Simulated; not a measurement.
## Simulated STM of 2H-CrSTe on Al(111)

What would an STM show on 2H-CrSTe on Al(111) at several biases?

Method: plane-wave DFT, PBE-D3(BJ), built-in PAW, in the first sound run; inputs show where later runs differ.

## 1. The starting structure

The cell holds 25 atoms: 16 Al, 3 Te, 3 Cr and 3 S. Its edges and angles: a = 5.828 Å, b = 5.828 Å, c = 30.088 Å, α = 90.0°, β = 90.0°, γ = 120.0°. Vacuum lies along c.

## 2. Relaxation

The structure is relaxed first, because levels and dipoles at a surface follow the positions of the outer atoms.

input.yaml

```yaml
crystal:
  lattice:
    - [5.8283509675, 0.0, 0.0]
    - [-2.9141754837, 5.0475, 0.0]
    - [0.0, 0.0, 30.0884168657]
  atoms:
    - { symbol: Al, position: [0.0, 0.0, 0.282500739] }
    - { symbol: Al, position: [0.0, 0.5, 0.282500739] }
    - { symbol: Al, position: [0.5, 0.0, 0.282500739] }
    - { symbol: Al, position: [0.5, 0.5, 0.282500739] }
    - { symbol: Al, position: [0.33333333, 0.16666667, 0.3602139866] }
    - { symbol: Al, position: [0.33333333, 0.66666667, 0.3602139866] }
    - { symbol: Al, position: [0.83333333, 0.16666667, 0.3602139866] }
    - { symbol: Al, position: [0.83333333, 0.66666667, 0.3602139866] }
    - { symbol: Al, position: [0.16666667, 0.33333333, 0.4379272342] }
    - { symbol: Al, position: [0.16666667, 0.83333333, 0.4379272342] }
    - { symbol: Al, position: [0.66666667, 0.33333333, 0.4379272342] }
    - { symbol: Al, position: [0.66666667, 0.83333333, 0.4379272342] }
    - { symbol: Al, position: [0.0, 0.0, 0.5156404818] }
    - { symbol: Al, position: [0.0, 0.5, 0.5156404818] }
    - { symbol: Al, position: [0.5, 0.0, 0.5156404818] }
    - { symbol: Al, position: [0.5, 0.5, 0.5156404818] }
    - { symbol: Te, position: [0.5, 0.5, 0.615346625] }
    - { symbol: Te, position: [0.83333333, 0.16666666, 0.615346625] }
    - { symbol: Te, position: [0.16666667, 0.83333333, 0.615346625] }
    - { symbol: Cr, position: [0.5, 0.83333333, 0.6752938252] }
    - { symbol: Cr, position: [0.83333333, 0.5, 0.6752938252] }
    - { symbol: Cr, position: [0.16666667, 0.16666666, 0.6752938252] }
    - { symbol: S, position: [0.5, 0.5, 0.717499261] }
    - { symbol: S, position: [0.83333333, 0.16666666, 0.717499261] }
    - { symbol: S, position: [0.16666667, 0.83333333, 0.717499261] }
kpoints:
  mp_grid: { grid: [6, 6, 1] }
hamiltonian:
  xc: pbe
  dispersion: d3bj
scf:
  occupations: { method: fermi_dirac, width: 0.1 }
  convergence: { dr2_threshold: 1.0e-08 }
efield:
  axis: 3
  dipole_correction: true
  ramp_position: 0.97
  ramp_width: 0.06
relax:
  f_tol: 0.015
  max_steps: 90
  constraints: [{ sites: [0, 1, 2, 3, 4, 5, 6, 7] }]
output:
  write_potential: true
  write_density: true
  volumetric_format: npy
```

The run is started by

```
dft run input.yaml --threads 4 --pin off --max-ram 12288MiB --backend cpu --events-out ev --progress --plain --runs-dir out
```

Numbers of over 12 decimals in the logs are rounded to 6 here.

The program printed:

```text
Engine: dft, aarch64-unknown-linux-gnu
Pseudopotentials: kind: paw
Pseudopotential: Al, paw, valence charge 3, recommended cutoff 420 eV (normal), Al.paw
Pseudopotential: Te, paw, valence charge 16, recommended cutoff 420 eV (normal), Te.paw
Pseudopotential: Cr, paw, valence charge 14, recommended cutoff 420 eV (normal), Cr.paw
Pseudopotential: S, paw, valence charge 6, recommended cutoff 420 eV (normal), S.paw
Functional definition: PBE
  parameter kappa = 0.804
  parameter beta = 0.066725
  exchange = pbe_x(kappa = kappa, mu = beta*pi^2/3)
  correlation = pbe_c(beta = beta)
Crystal: 25 atoms, lattice volume = 885.159 Å³
Basis set: ecut = 420 eV, 17321 PW (Γ), exchange–correlation on 80×80×432 points (8 copies of the dense FFT grid, shifted against one another)
Bands: 103, of which v1, the nominal top of the filled ones, is band 78 counted from 1 (77 counted from 0)
Symmetry: 3 space group operations
Space group: P3 (ITA 143), of the structure as read, at distance tolerance 9.6e-5 Å
k-points: 8 of 36 (time reversal used)
Non-local potential: Al, projectors of the file, l = 0: 2, l = 1: 2, l = 2: 1
Non-local potential: Te, projectors of the file, l = 0: 2, l = 1: 2, l = 2: 2, l = 3: 2
Non-local potential: Cr, projectors of the file, l = 0: 3, l = 1: 2, l = 2: 3, l = 3: 1
Non-local potential: S, projectors of the file, l = 0: 2, l = 1: 2, l = 2: 2
PAW form: soft (Blöchl's): semilocal exchange-correlation on the pseudo side does not see the compensation charge
PAW one-centre angular grid: Al, 110 points (default); XC on 64 Gauss nodes
PAW one-centre angular grid: Te, 590 points (default); XC on 64 Gauss nodes
PAW one-centre angular grid: Cr, 590 points (default); XC on 64 Gauss nodes
PAW one-centre angular grid: S, 110 points (default); XC on 64 Gauss nodes
Initial density: superposition of atomic densities (neutral atoms: chi_scale 0, normalization atom), corrected by the library's trained network
Initial wavefunctions: pseudopotential atomic-orbital guess
Functional: x = pbe(κ = 0.804, μ = 0.219515), c = pbe(β = 0.066725)
SCF iter   1: F=—  HF=-42386.907647 eV  |F-HF|=—  |Δ(HF+E_count)|=         —  Δρ=3.79e-3  dr2=3.35e0  ethr=1.77e-3  p=-0.264 e·Å  D=-5.40e-2 V/Å  ΔV_dip=1.62 eV  dr2_dipole=1.60e0  V_vac-E_F(+/−)=5.45/3.83 eV  ⟨swp⟩=9.0  Hψ=3887  notcnv=0
efield: sawtooth ramp at fractional position 0.9700 (set: `efield.ramp_position`, or a place that a band, a saddle search or an elastic batch's reference lends), width 0.0600; the density the first Hamiltonian is built on has a dipole p = -0.264 e·Å; the dipole correction subtracts the counter field D = -5.40e-2 V/Å, which shifts the + side's vacuum level by +1.62 eV against the − side's; the planar-averaged density in the ramp window peaks in size at 1.4e-5 e/Å³
preconditioner: auto → LDOS  [metal: Δε(μ)=0.042 eV  Ē_g=6.194 eV  σ=0.100 eV  W_gap=0.10  n_scr=108 (ndim 8)  ℏωp=12.6 eV  f_vac=0.439  D(μ)=11.36/eV (n_scr^D=68)  β→1.0]
SCF iter   2: F=—  HF=-42386.885534 eV  |F-HF|=—  |Δ(HF+E_count)|=   2.21e-2  Δρ=3.17e-3  dr2=4.11e-1  ethr=1.77e-3  p=-0.251 e·Å  D=-5.13e-2 V/Å  ΔV_dip=1.55 eV  dr2_dipole=1.55e-2  V_vac-E_F(+/−)=5.52/3.98 eV  ⟨swp⟩=2.5  Hψ=1079  notcnv=0
SCF iter   3: F=—  HF=-42386.857435 eV  |F-HF|=—  |Δ(HF+E_count)|=   2.81e-2  Δρ=1.12e-3  dr2=2.15e-2  ethr=2.63e-4  p=-0.244 e·Å  D=-4.99e-2 V/Å  ΔV_dip=1.50 eV  dr2_dipole=3.78e-4  V_vac-E_F(+/−)=5.45/3.95 eV  ⟨swp⟩=2.0  Hψ=930  notcnv=0
SCF iter   4: F=—  HF=-42386.857593 eV  |F-HF|=—  |Δ(HF+E_count)|=   1.57e-4  Δρ=2.93e-4  dr2=4.04e-3  ethr=1.38e-5  p=-0.244 e·Å  D=-4.99e-2 V/Å  ΔV_dip=1.50 eV  dr2_dipole=1.04e-3  V_vac-E_F(+/−)=5.45/3.94 eV  ⟨swp⟩=1.4  Hψ=1035  notcnv=0
SCF iter   5: F=—  HF=-42386.857699 eV  |F-HF|=—  |Δ(HF+E_count)|=   1.06e-4  Δρ=1.59e-4  dr2=8.04e-4  ethr=2.59e-6  p=-0.245 e·Å  D=-5.01e-2 V/Å  ΔV_dip=1.51 eV  dr2_dipole=3.05e-4  V_vac-E_F(+/−)=5.45/3.94 eV  ⟨swp⟩=1.5  Hψ=901  notcnv=0
SCF iter   6: F=—  HF=-42386.857740 eV  |F-HF|=—  |Δ(HF+E_count)|=   4.11e-5  Δρ=3.54e-5  dr2=2.40e-5  ethr=5.15e-7  p=-0.245 e·Å  D=-5.01e-2 V/Å  ΔV_dip=1.51 eV  dr2_dipole=3.05e-6  V_vac-E_F(+/−)=5.45/3.94 eV  ⟨swp⟩=1.6  Hψ=869  notcnv=0
SCF iter   7: F=—  HF=-42386.857701 eV  |F-HF|=—  |Δ(HF+E_count)|=   3.92e-5  Δρ=1.91e-5  dr2=3.68e-6  ethr=1.54e-8  p=-0.246 e·Å  D=-5.02e-2 V/Å  ΔV_dip=1.51 eV  dr2_dipole=3.35e-8  V_vac-E_F(+/−)=5.45/3.94 eV  ⟨swp⟩=3.4  Hψ=1529  notcnv=0
SCF iter   8: F=—  HF=-42386.857928 eV  |F-HF|=—  |Δ(HF+E_count)|=   2.28e-4  Δρ=1.08e-5  dr2=1.15e-6  ethr=2.36e-9  p=-0.246 e·Å  D=-5.02e-2 V/Å  ΔV_dip=1.51 eV  dr2_dipole=8.34e-8  V_vac-E_F(+/−)=5.45/3.94 eV  ⟨swp⟩=2.4  Hψ=1444  notcnv=0
SCF iter   9: F=—  HF=-42386.857928 eV  |F-HF|=—  |Δ(HF+E_count)|=  9.39e-10  Δρ=4.63e-6  dr2=2.56e-7  ethr=7.36e-10  p=-0.246 e·Å  D=-5.02e-2 V/Å  ΔV_dip=1.51 eV  dr2_dipole=2.76e-8  V_vac-E_F(+/−)=5.45/3.94 eV  ⟨swp⟩=2.0  Hψ=1148  notcnv=0
SCF iter  10: F=—  HF=-42386.857928 eV  |F-HF|=—  |Δ(HF+E_count)|=   2.08e-8  Δρ=1.73e-6  dr2=4.02e-8  ethr=1.64e-10  p=-0.246 e·Å  D=-5.02e-2 V/Å  ΔV_dip=1.51 eV  dr2_dipole=5.54e-9  V_vac-E_F(+/−)=5.45/3.94 eV  ⟨swp⟩=2.1  Hψ=1234  notcnv=0
SCF iter  11: F=-42386.857928 eV  HF=-42386.857928 eV  |F-HF|=1.72e-9  |Δ(HF+E_count)|=   4.95e-9  Δρ=1.69e-7  dr2=2.32e-10  ethr=6.41e-12  p=-0.246 e·Å  D=-5.02e-2 V/Å  ΔV_dip=1.51 eV  dr2_dipole=2.65e-12  V_vac-E_F(+/−)=5.45/3.94 eV  ⟨swp⟩=9.9  Hψ=5383  notcnv=0
SCF 1 converged in 11 iterations: F = -42386.857928 eV  dr2 = 2.32e-10
  greatest PAW one-centre occupation: 1.000 electrons in one spin orbital (limit 2), on the Cr atom at site 21 (counted from 0), in its partial waves of l = 0
relax step   1: F+E_penalty+E_count = -42386.85792825 eV  Δ(F+E_penalty+E_count) = +0.000e0 eV  max|allowed force component| = 2.263e-1 eV/Å  Δτ_max = 0.0000 Å  (11 SCF iters, accepted)
Initial density: handed on by an earlier stage of this run
Initial wavefunctions: those handed on with the density
iter 1 solved again at ethr=1.81e-3 eV; its pass at ethr=3.10e-3 eV (dr2=2.82e0 eV) is discarded
SCF iter   1: F=—  HF=-42387.257262 eV  |F-HF|=—  |Δ(HF+E_count)|=         —  Δρ=1.12e-2  dr2=2.81e0  ethr=1.81e-3  p=-0.246 e·Å  D=-5.02e-2 V/Å  ΔV_dip=1.51 eV  dr2_dipole=8.97e-1  V_vac-E_F(+/−)=5.45/3.94 eV  ⟨swp⟩=1.1  Hψ=3448  notcnv=0
[...]
SCF iter   3: F=—  HF=-42387.029234 eV  |F-HF|=—  |Δ(HF+E_count)|=   4.10e-5  Δρ=4.65e-5  dr2=2.95e-5  ethr=4.82e-8  p=-0.240 e·Å  D=-4.92e-2 V/Å  ΔV_dip=1.48 eV  dr2_dipole=3.18e-6  V_vac-E_F(+/−)=5.48/4.01 eV  ⟨swp⟩=2.6  Hψ=1438  notcnv=0
SCF iter   4: F=—  HF=-42387.029239 eV  |F-HF|=—  |Δ(HF+E_count)|=   5.81e-6  Δρ=1.28e-5  dr2=2.31e-6  ethr=1.89e-8  p=-0.240 e·Å  D=-4.92e-2 V/Å  ΔV_dip=1.48 eV  dr2_dipole=2.21e-7  V_vac-E_F(+/−)=5.48/4.01 eV  ⟨swp⟩=1.1  Hψ=844  notcnv=0
SCF iter   5: F=—  HF=-42387.029470 eV  |F-HF|=—  |Δ(HF+E_count)|=   2.31e-4  Δρ=1.51e-6  dr2=7.04e-8  ethr=1.48e-9  p=-0.240 e·Å  D=-4.91e-2 V/Å  ΔV_dip=1.48 eV  dr2_dipole=1.41e-8  V_vac-E_F(+/−)=5.48/4.01 eV  ⟨swp⟩=2.0  Hψ=1082  notcnv=0
SCF iter   6: F=-42387.029470 eV  HF=-42387.029470 eV  |F-HF|=2.06e-8  |Δ(HF+E_count)|=   1.31e-7  Δρ=5.63e-7  dr2=8.98e-9  ethr=6.41e-12  p=-0.240 e·Å  D=-4.91e-2 V/Å  ΔV_dip=1.48 eV  dr2_dipole=3.45e-9  V_vac-E_F(+/−)=5.48/4.01 eV  ⟨swp⟩=10.0  Hψ=5681  notcnv=0
SCF 6 converged in 6 iterations: F = -42387.029470 eV  dr2 = 8.98e-9
relax step   6: F+E_penalty+E_count = -42387.02947027 eV  Δ(F+E_penalty+E_count) = -5.464e-5 eV  max|allowed force component| = 5.079e-3 eV/Å  Δτ_max = 0.0025 Å  (6 SCF iters, accepted)
NSCF: frozen V_eff on 8 k-points
the band table was solved once a step of the walk had ended and its energy, with any forces and stress, was formed, with the checks that follow a solve (3791 applications of the Hamiltonian). They found nothing against the state; the energy, forces and stress were not computed again (output.eigenvalues in the input reference)
WARN: The output density's exchange-correlation potential varies sharply where the density is thin. Do not read a vacuum level from v_tot or v_xc, or from such a field of the output density. On a cell that repeats whose density bears no net charge and no dipole along the vacuum's axis use v_es (v_loc + v_h of the components); under efield.dipole_correction with no amplitude use v_es + v_field, which holds any externa [...]
dispersion: the relaxed geometry stands within reach of a switch of an atom's C6, across which e_disp changes (each atom's share, over what another start of this relaxation can change, counted as every distance, on this fixed cell: site 19 (Cr), some 0.21 eV, crossed with farther neighbours; site 20 (Cr), some 0.21 eV, crossed with farther neighbours; site 21 (Cr), some 0.21 eV, crossed with farther neighbours; some 0.62 eV in sum): a start on the other side of the switch can end at another minimum, lower or higher, and the walk did not compare the two: the deck asks for no search across the switch (relax.adjacent_minimum is not search) (hamiltonian.dispersion, Limitations)
SCF converged after 6 iterations
Free energy (F): -42387.029470 eV
Harris-Foulkes:  -42387.029470 eV  (|F-HF|=2.06e-8)
Internal energy: -42386.628675 eV  (E = F + TS)
E sigma→0 (E₀):  -42386.829072 eV
Entropy (-TS):   -0.400796 eV (-16.032 meV/atom)
Fermi energy:    2.351150 eV
Dipole field:    D = -0.049185 V/Å  (p = -0.240598 e·Å, saw-weighted, corrected)
Work function:   Φ+ = 5.4846 eV   Φ− = 4.0048 eV
Levels:          The Fermi level and band energies are counted from a zero that moves with the ramp; work functions are not
--- Per-component energies (eV) ---
  E_band       = -2449.675405
  E_kinetic    = 2243.945995
  E_local      = -146483.864880  (includes V_loc(G=0)·N_el)
  E_nonlocal   = -439.766187
  E_hartree    = 72855.460761
  E_xc         = -1711.450497
  E_vxc        = -1562.699346  (∫ρ·V_xc dr)
  E_paw        = -26851.535421  (= ΣΔE_a)
  E_vpaw       = -1934.028617  (= ΣTr[D̂ρ^β])
  E_aug_tail   = 0.000514  (compensation charges beyond the density's cutoff)
  E_efield     = 0.005917  (sawtooth field / dipole correction)
  E_vefield    = 15.847306  (∫n·V_field dr)
  E_ewald      = 58008.390871
  E_disp       = -7.815749  (pairwise vdW)
  E_smearing   = -0.400796  (= −TS)
  E_closure    = 0.000000  (closes the sum)
  Σ components = -42387.029470   (vs F -42387.029470, Δ=0.00e0)
--- Forces (eV/Å), atoms counted from 1 ---
  atom   1  Al     0.00153641    -0.02042764     0.16066708
  atom   2  Al     0.01692265     0.01154439     0.16066708
  atom   3  Al    -0.01845906     0.00888325     0.16066708
  atom   4  Al     0.00000000    -0.00000000     0.19126970
  atom   5  Al     0.00898520     0.00326006    -0.17364223
  atom   6  Al    -0.00166930    -0.00941144    -0.17364223
  atom   7  Al     0.00000000     0.00000000    -0.15299071
  atom   8  Al    -0.00731590     0.00615138    -0.17364223
  atom   9  Al     0.00001331    -0.00002693    -0.00016443
  atom  10  Al     0.00000000     0.00000000    -0.00034857
  atom  11  Al     0.00001667     0.00002499    -0.00016443
  atom  12  Al    -0.00002998     0.00000194    -0.00016443
  atom  13  Al    -0.00016922     0.00027754     0.00015747
  atom  14  Al    -0.00015575    -0.00028532     0.00015747
  atom  15  Al     0.00032497     0.00000778     0.00015747
  atom  16  Al     0.00000000     0.00000000    -0.00028711
  atom  17  Te    -0.00000000     0.00000000    -0.00141668
  atom  18  Te     0.00000000     0.00000000    -0.00098208
  atom  19  Te     0.00000000     0.00000000    -0.00193155
  atom  20  Cr     0.00066770     0.00006916    -0.00277046
  atom  21  Cr    -0.00027396    -0.00061283    -0.00277046
  atom  22  Cr    -0.00039374     0.00054367    -0.00277046
  atom  23  S     -0.00000000    -0.00000000     0.00398466
  atom  24  S     -0.00000000    -0.00000000     0.00483738
  atom  25  S      0.00000000    -0.00000000     0.00507891
  max |Σ_I F_I| component: 4.37e-5 eV/Å
--- Band table (eV; the first three rows and the last of 8) ---
  k-point 0: bands = [... 74 lower, 1.5587, 1.5587, 2.1475, 2.1475, 2.3804, 2.3804, 2.4951, 2.5326, ... 21 higher]
  k-point 1: bands = [... 74 lower, 1.4942, 1.5948, 1.7314, 1.9507, 2.1602, 2.4174, 2.4433, 2.4562, ... 21 higher]
  k-point 2: bands = [... 74 lower, 1.6816, 1.9634, 2.1177, 2.3806, 2.5641, 2.5967, 2.7281, 2.7777, ... 21 higher]
  k-point 7: bands = [... 74 lower, 1.6631, 1.7905, 1.8756, 2.4860, 2.8180, 2.8365, 2.8862, 3.0092, ... 21 higher]
--- Relaxed structure (6 steps of the walk, 6 accepted, 0 SCFs on fresh bases) ---
  F+E_penalty+E_count = -42387.02947027 eV   max|allowed force component| = 5.079e-3 eV/Å
  atoms:
    - { symbol: Al, position: [0, -8.659739584631597e-17, 0.282501] }
    - { symbol: Al, position: [2.7755575615628914e-17, 0.500000, 0.282501] }
    - { symbol: Al, position: [0.5, -8.659739584591206e-17, 0.282501] }
    - { symbol: Al, position: [0.5, 0.500000, 0.282501] }
    - { symbol: Al, position: [0.333333, 0.166667, 0.360214] }
    - { symbol: Al, position: [0.333333, 0.666667, 0.360214] }
    - { symbol: Al, position: [0.833333, 0.166667, 0.360214] }
    - { symbol: Al, position: [0.833333, 0.666667, 0.360214] }
    - { symbol: Al, position: [0.166982, 0.333116, 0.434001] }
    - { symbol: Al, position: [0.166667, 0.833333, 0.434582] }
    - { symbol: Al, position: [0.666884, 0.333866, 0.434001] }
    - { symbol: Al, position: [0.666134, 0.833018, 0.434001] }
    - { symbol: Al, position: [-0.000928063, -0.000895645, 0.509141] }
    - { symbol: Al, position: [0.000895645, 0.499968, 0.509141] }
    - { symbol: Al, position: [0.500032, 0.000928063, 0.509141] }
    - { symbol: Al, position: [0.5, 0.500000, 0.511198] }
    - { symbol: Te, position: [0.5, 0.500000, 0.606592] }
    - { symbol: Te, position: [0.833333, 0.166667, 0.603919] }
    - { symbol: Te, position: [0.166667, 0.833333, 0.603893] }
    - { symbol: Cr, position: [0.499901, 0.837780, 0.664409] }
    - { symbol: Cr, position: [0.837878, 0.500099, 0.664409] }
    - { symbol: Cr, position: [0.162220, 0.162122, 0.664409] }
    - { symbol: S, position: [0.5, 0.500000, 0.706510] }
    - { symbol: S, position: [0.833333, 0.166667, 0.707279] }
    - { symbol: S, position: [0.166667, 0.833333, 0.707305] }
```

Elapsed: 2.3 min, on 4 threads of Arm Neoverse V1, shared host; peak memory 2.2 GiB.

This run has no spin polarisation, although Cr can carry a moment.

Relaxation path:

```tsv
step	energy less that of the first step (eV)	largest force component (eV/Å)
1	0.0000	0.2263
2	-0.1387	0.1387
3	-0.1612	0.1730
4	-0.1708	0.0497
5	-0.1715	0.0188
6	-0.1715	0.0051
```

Forces are held to the 3 operations that the run works with; a distortion that breaks them can't arise in this run.

The atoms that moved most (Å):

```tsv
atom	dx	dy	dz	length
Te19	0.000	0.000	-0.345	0.345
Te18	0.000	0.000	-0.344	0.344
S23	0.000	0.000	-0.331	0.331
Cr21	0.026	0.000	-0.328	0.329
Cr20	-0.014	0.022	-0.328	0.329
Cr22	-0.013	-0.023	-0.328	0.329
S24	0.000	0.000	-0.308	0.308
S25	0.000	0.000	-0.307	0.307
```

Numbers from this step:

| Item | Value |
| --- | --- |
| energy at zero smearing | -42386.8291 eV |
| work function, upper face | 5.485 eV |
| work function, lower face | 4.005 eV |
| dipole along the normal | -0.2406 e·Å |
| step between the vacuum levels | 1.480 eV |

The relaxation took 6 steps and lowered the energy by 0.17 eV; the largest force on the free atoms ends at 0.0051 eV/Å.

The work function of the upper face is 5.48 eV.

(Continued in part 2 of 4.)

[Logs are printed without paths, hosts, clocks, repeated set-up lines and the standing remarks that a program may print on its own settings, such as how far it seeks lower states.]

[Hosts, paths, dates, database ids (printed as entryN), source tags and the programs' standing remarks are cut or masked in the printed files.]
